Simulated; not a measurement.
Consider MgI2/MgI2 (1T multilayer).

The cell holds 6 atoms: 2 Mg and 4 I. Cell: a = 4.067 Å, b = 4.067 Å, c = 43.100 Å, α = 90.0°, β = 90.0°, γ = 120.0°. It derives from I2Mg1. Regions: layer 1 (MgI2), 3 atoms (1 Mg and 2 I); layer 2 (MgI2), 3 atoms (1 Mg and 2 I). Vacuum lies along c.

```xyz
6
Lattice="4.0667 0.0000 0.0000 -2.0333 3.5219 0.0000 0.0000 0.0000 43.1000" Properties=species:S:1:pos:R:3
Mg    0.0000    0.0000   18.2484
I     0.0000    2.3479   19.9228
I     2.0333    1.1740   16.5705
Mg    0.0000    0.0000   24.8516
I     0.0000    2.3479   26.5295
I     2.0333    1.1740   23.1772
```

The structure was relaxed with PBEsol-D3(BJ). At the settings of the band run the largest force is still 0.07 eV/Å. The runs that relaxed it are not among those shown. Spin-orbit coupling is left out unless a run names it. PAW set soft_2, made with PBE.

Gaps computed with an electronic-structure code without a self-energy: PBEsol 3.53 eV, PBEsol+SOC 3.16 eV and HSE06 4.55 eV.

Question: What gap should G0W0 on PBEsol give (3×3×1 mesh, 734 empty bands, screening to 65 eV, default PAW files)?

About 5.57 eV: on its mesh the run moves the gap from 3.88 eV by +1.69 eV. Among the scalar-relativistic levels given, HSE06 is nearest (−1.02 eV). Spin-orbit coupling is not in that value; its −0.36 eV at the PBEsol level would bring it to about 5.21 eV. Bands and cutoff are finite, so the gap is not at the basis limit. The miss can reach some tenths of an eV and take either sign; the mesh is an error of its own. The mesh in the plane is coarse for a sheet; gap and any exciton binding can still move on denser ones. The many-body steps are scalar-relativistic: spin-orbit coupling is not in them.

Measured cost of this study's runs, whether or not they are used above (MgI2, 6 atoms, cutoff 420 eV), all on 8 threads of Arm Neoverse V1, shared host:

| run | level | k-mesh | empty bands | screening cutoff | frequencies | wall time |
| --- | --- | --- | --- | --- | --- | --- |
| SCF and bands | PBEsol | 6×6×1 | – | – | – | 6 s |
| G0W0 | PBEsol | 3×3×1 | 734 | 65 eV | contour deformation | 98 s |
| SCF and bands | HSE06 | 3×3×1 | – | – | – | 50 s |
| SCF and bands | PBEsol, spin-orbit | 6×6×1 | – | – | – | 35 s |

[Paths, hosts, dates, memory and timing lines, banners, echoed tables and standing remarks are left out of the program output.]

[Logs are printed without paths, hosts, clocks, repeated set-up lines and the standing remarks that a program may print on its own settings, such as how far it seeks lower states.]

[Runs of the session that timed out or met a known fault of the program may be left out.]

[Cells called generated may have been cut or substituted from an entry of the Crystallography Open Database or the Materials Project.]

[Hosts, paths, dates, database ids (printed as entryN), source tags and the programs' standing remarks are cut or masked in the printed files.]
